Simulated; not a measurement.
# What other settings do to the phonons of NaCl(001) slab, 2 layers, part 2 of 2

Wanted: the effect of changed and faulty phonon settings on NaCl(001) slab, 2 layers.

DFT PBEsol, scalar-relativistic, plane waves, PAW.

So far, highest frequency on the path or at a solved wavevector (cm⁻¹): step 3 (phonons on a q mesh) 249.

## (4) Test: a smaller cell

The change under test: a smaller cell. A smaller cell should stiffen most modes. Against the base run the input also has a 2×2×1 q mesh, its own field response in place of the typed tensors and a cap on SCF iterations.

The program solves this slab on a cell height of its own, 29.4 Å, in place of the one typed.

Input file input.yaml:

```yaml
crystal:
  lattice:
    - [2.6037192339, 2.6037192339, 0.0]
    - [-2.6037192339, 2.6037192339, 0.0]
    - [0.0, 0.0, 27.968018848]
  atoms:
    - { symbol: Cl, position: [0.5, 0.5, 0.2188091505] }
    - { symbol: Cl, position: [0.0, 0.0, 0.3185546178] }
    - { symbol: Na, position: [0.0, 0.0, 0.2239366452] }
    - { symbol: Na, position: [0.5, 0.5, 0.3134271231] }
  periodic: [true, true, false]
kpoints:
  mp_grid: { grid: [8, 8, 1] }
hamiltonian:
  xc: pbesol
scf:
  occupations: { method: fixed }
  max_iter: 60
output:
  eigenvalues: true
phonons:
  method: dfpt
  dielectric: true
  qmesh: [2, 2, 1]
  temperatures: { t_max: 1000, t_step: 50 }
  qpath:
    path: [[0.0, 0.0, 0.0], [0.0, 0.5, 0.0], [0.5, 0.5, 0.0], [0.0, 0.0, 0.0]]
    npoints: 10
  isolated: true
```

Command:

```
> dft run input.yaml --threads 8 --pin off --max-ram 14336MiB --backend cpu --events-out ev --progress --plain --runs-dir out
```

Numbers of over 12 decimals in the logs are rounded to 6 here.

The program printed:

```text
Warning: crystal.periodic: the lattice vector that does not repeat stood 0.000° off the slab's normal, 27.968 Å along it as the deck builds it. The run solves the slab on a vector along the normal, 29.379 Å long, with every atom where it was (on the deck's vector they left 25.18 Å outside them, and the widest stretch free of ions among them is 2.50 Å). A fractional position that the run reports is one of the run's ce [...]
[...]
crystal.periodic: the lattice vector that does not repeat stood 0.000° off the slab's normal, 27.968 Å along it as the deck builds it. The run solves the slab on a vector along the normal, 29.379 Å long, with every atom where it was (on the deck's vector they left 25.18 Å outside them, and the widest stretch free of ions among them is 2.50 Å). A fractional position that the run reports is one of the run's cell, which [...]
[...]
Crystal: 4 atoms, lattice volume = 398.346 Å³
Basis set: ecut = 420 eV, 7779 PW (Γ), exchange–correlation on 50×50×400 points (8 copies of the dense FFT grid, shifted against one another)
Bands: 20, of which v1, the nominal top of the filled ones, is band 16 counted from 1 (15 counted from 0)
Symmetry: 16 space group operations
k-points: 21 of 64 (irreducible under 2 space group operations, time reversal used)
[...]
SCF iter   1: F=—  HF=-5080.091799 eV  |F-HF|=—  |Δ(HF+E_count)|=         —  Δρ=1.75e-3  dr2=1.56e-2  ethr=1.77e-3  ⟨swp⟩=6.9  Hψ=2029  notcnv=0  defer=41
[...]
SCF iter   9: F=-5080.087303 eV  HF=-5080.087303 eV  |F-HF|=2.46e-11  |Δ(HF+E_count)|=  7.00e-11  Δρ=5.67e-9  dr2=7.91e-14  ethr=1.00e-12  ⟨swp⟩=5.9  Hψ=2151  notcnv=0
SCF 1 converged in 9 iterations: F = -5080.087303 eV  dr2 = 7.91e-14
[...]
SCF converged after 9 iterations
an eigenvalue changed by more than its tolerance at an iteration that met the thresholds in force, so the SCF went on 1 time: the last check found none over its tolerance
Free energy (F): -5080.087303 eV
[...]
Internal energy: -5080.087303 eV  (E = F + TS)
E sigma→0 (E₀):  -5080.087303 eV
Fermi energy:    -6.804611 eV
[...]
--- Band table (eV; the first three rows and the last of 21) ---
  k-point 0: bands = [... 12 lower, -7.1430, -7.1430, -6.8046, -6.8046, -1.2946 (-1.2946°), -0.6042 (-0.6054°), 0.2457, 0.4814]
  k-point 1: bands = [... 12 lower, -7.1262, -7.0999, -7.0847, -6.8125, -1.0026 (-1.0026°), -0.4621 (-0.4631°), 0.4465, 0.6520]
  k-point 2: bands = [... 12 lower, -7.5740, -7.0842, -7.0796, -6.8375, -0.3150 (-0.3151°), -0.1070 (-0.1075°), 0.9968, 1.1059]
  k-point 20: bands = [... 12 lower, -7.9424, -7.9424, -7.2650, -7.2650, 1.3992, 1.3992, 1.7110, 1.7110]
  ° read free of the cell's end (the report's vacuum.weakly_bound_levels)
[...]
ASR residual: 6.830e-4 → 0.000e0 eV/Å²; symmetrization residual: 6.319e-6 eV/Å²
[...]
ASR residual per site (eV/Å²): 2.17e-4 2.45e-4 6.83e-4 5.42e-4
[...]
ε∞ (high-frequency dielectric tensor):
        1.325456    -0.000000     0.000000
       -0.000000     1.325456     0.000000
        0.000000     0.000000     1.128325
[...]
0.760895    -0.000000     0.000000
       -0.000000     0.760895     0.000000
        0.000000     0.000000     0.300016
[...]
Born effective charges Z* (e; rows j = field, columns β = displacement):
    site 0:
        -1.06897    0.00000    0.00000
         0.00000   -1.06897    0.00000
         0.00000    0.00000   -0.37047
    site 1:
        -1.06897    0.00000    0.00000
         0.00000   -1.06897    0.00000
         0.00000    0.00000   -0.37047
    site 2:
         1.06897    0.00000    0.00000
         0.00000    1.06897    0.00000
         0.00000    0.00000    0.37047
    site 3:
         1.06897    0.00000    0.00000
         0.00000    1.06897    0.00000
         0.00000    0.00000    0.37047
  Z* charge neutrality: 3.272e-5 e pre-enforcement
[...]
optical modes at Γ without the LO–TO term, one row a degenerate level:
      ω (cm⁻¹)  modes    IR ((D/Å)²/amu)
         62.29      2             0.0000
        121.97      1             0.0000
        196.71      1             0.0000
        236.12      1             0.4541
        267.68      2             7.5615
        274.32      2             0.0000
--- Phonons (arbitrary-q DFPT): 3 irreducible q on the 2×2×1 mesh ---
[...]
interpolated dispersion: 31 rows × 12 modes
[...]
zero-point energy: 0.130493 eV/cell   skipped modes (ω ≤ 0): 11, of them read as no rigid motion or as one in doubt: 8 (1.358e-1 modes/cell left out, lowest -15.73 cm⁻¹)   left out of the sums: 1.21e-2 of the cell's modes: C_V's classical limit lies that fraction below 3 k_B per atom; for a crystal, a wire or a layer, F and S can be off by more, and a phonons.interpolated_qmesh denser along its periods is the remedy for the sampling
```

Run time: 91 s. Hardware: 8 threads of Arm Neoverse V1, shared host; peak memory 1.5 GiB; 11 min of CPU time.

The run finished. A setting was moved off its sound value on purpose, so it serves as a test and not as the result.

The fault put into the input: a cell 5 % too short on each side.

## (5) Test: symmetry off

The change under test: symmetry off. The result should not change, only the cost. Against the base run the input also has no typed dielectric and Born tensors and no q mesh.

Input file input.yaml:

```yaml
crystal:
  lattice:
    - [2.7407570883, 2.7407570883, 0.0]
    - [-2.7407570883, 2.7407570883, 0.0]
    - [0.0, 0.0, 29.44001984]
  atoms:
    - { symbol: Cl, position: [0.5, 0.5, 0.2188091505] }
    - { symbol: Cl, position: [0.0, 0.0, 0.3185546178] }
    - { symbol: Na, position: [0.0, 0.0, 0.2239366452] }
    - { symbol: Na, position: [0.5, 0.5, 0.3134271231] }
  symmetry: { detect: false }
  periodic: [true, true, false]
kpoints:
  mp_grid: { grid: [8, 8, 1] }
hamiltonian:
  xc: pbesol
scf:
  occupations: { method: fixed }
output:
  eigenvalues: true
phonons:
  method: dfpt
```

The program printed:

```text
[...]
Crystal: 4 atoms, lattice volume = 442.292 Å³
Basis set: ecut = 420 eV, 8715 PW (Γ), exchange–correlation on 54×54×400 points (8 copies of the dense FFT grid, shifted against one another)
Bands: 20, of which v1, the nominal top of the filled ones, is band 16 counted from 1 (15 counted from 0)
Symmetry: 1 space group operations
k-points: 34 of 64 (time reversal used)
[...]
SCF iter   1: F=—  HF=-5080.275357 eV  |F-HF|=—  |Δ(HF+E_count)|=         —  Δρ=1.55e-3  dr2=1.48e-2  ethr=1.77e-3  ⟨swp⟩=6.5  Hψ=3342  notcnv=0  defer=68
[...]
SCF iter   8: F=-5080.270200 eV  HF=-5080.270200 eV  |F-HF|=4.08e-10  |Δ(HF+E_count)|=   6.30e-9  Δρ=5.48e-8  dr2=1.86e-11  ethr=1.00e-12  ⟨swp⟩=20.6  Hψ=6141  notcnv=0
SCF 1 converged in 8 iterations: F = -5080.270200 eV  dr2 = 1.86e-11
[...]
SCF converged after 8 iterations
Free energy (F): -5080.270200 eV
[...]
Internal energy: -5080.270200 eV  (E = F + TS)
E sigma→0 (E₀):  -5080.270200 eV
Fermi energy:    -6.848311 eV
[...]
--- Band table (eV; the first three rows and the last of 34) ---
  k-point 0: bands = [... 12 lower, -7.1159, -7.1159, -6.8483, -6.8483, -1.6417 (-1.6417°), -0.7670 (-0.7675°), 0.1270, 0.3645]
  k-point 1: bands = [... 12 lower, -7.0993, -7.0749, -7.0154, -6.8512, -1.3497 (-1.3497°), -0.6172 (-0.6177°), 0.2947, 0.5401]
  k-point 2: bands = [... 12 lower, -7.4220, -7.0544, -7.0083, -6.8628, -0.6544 (-0.6544°), -0.2573 (-0.2576°), 0.7436, 0.9882]
  k-point 33: bands = [... 12 lower, -7.7479, -7.7479, -7.1628, -7.1628, 0.9470, 0.9470, 1.6933, 1.6933]
  ° read free of the cell's end (the report's vacuum.weakly_bound_levels)
[...]
k mesh reduced under 1 symmetry operation, with k and −k counted as one. Each operation leaves every solved perturbation unchanged. A smaller set is not used because the run's symmetry group and k mesh have no further operation
  ASR residual: 6.499e-4 → 0.000e0 eV/Å²; symmetrization residual: 7.392e-6 eV/Å²
  ASR residual per site (eV/Å²): 1.81e-4 1.51e-4 4.06e-4 6.50e-4
[...]
non-analytic LO–TO correction: not included (Born effective charges unavailable; polar crystals: no LO–TO splitting at Γ)
```

It took 59 s on 8 threads; peak memory 1.6 GiB.

Numbers from this step:

| Property | Result |
| --- | --- |
| sum-rule residual before enforcement | 6.50e-4 eV/Å² |

Without the LO-TO term. Patterns of degenerate modes are one choice out of their space. Modes at Γ, with each element's share of the kinetic energy:

```
mode  frequency (cm⁻¹)  symmetry  Cl %  Na %
   1               0.0  acoustic    61    39
   2               0.0  acoustic    61    39
   3               0.0  acoustic    61    39
   4              65.0        Eg    60    40
   5              65.0        Eg    60    40
   6             132.6       A1g    98     2
   7             143.8       A1g     2    98
   8             191.8        Eu    39    61
   9             191.8        Eu    39    61
  10             195.7        Eg    40    60
  11             195.7        Eg    40    60
  12             210.0       A2u    39    61
```

With symmetry off the modes at Γ move by less than 0.1 cm⁻¹.

## (6) What came out

* highest optical mode at the zone centre (no LO-TO term), base: 210 cm⁻¹
* lowest optical zone-centre mode, base: 65.0 cm⁻¹
* highest optical mode at the zone centre (no LO-TO term), symmetry off: 210 cm⁻¹
* lowest optical zone-centre mode, symmetry off: 65.0 cm⁻¹

Of the tests that ran, the largest move (78.6 cm⁻¹) comes with a smaller cell. With a smaller cell the modes at Γ move by up to 78.6 cm⁻¹, and the result is not to be trusted. With symmetry off the modes at Γ move by less than 0.1 cm⁻¹. In a sheet or slab the interpolated bending branch near Γ is rough, since the rotational sum rule isn't imposed. Dielectric tensors refer to the cell with its vacuum. The starting cell was built on a prototype and not taken from a measurement. These are harmonic frequencies at zero temperature: anharmonic shifts, linewidths and thermal expansion are left out.

[Logs are printed without paths, hosts, clocks, repeated set-up lines and the standing remarks that a program may print on its own settings, such as how far it seeks lower states.]

[Hosts, paths, dates, database ids (printed as entryN), source tags and the programs' standing remarks are cut or masked in the printed files.]
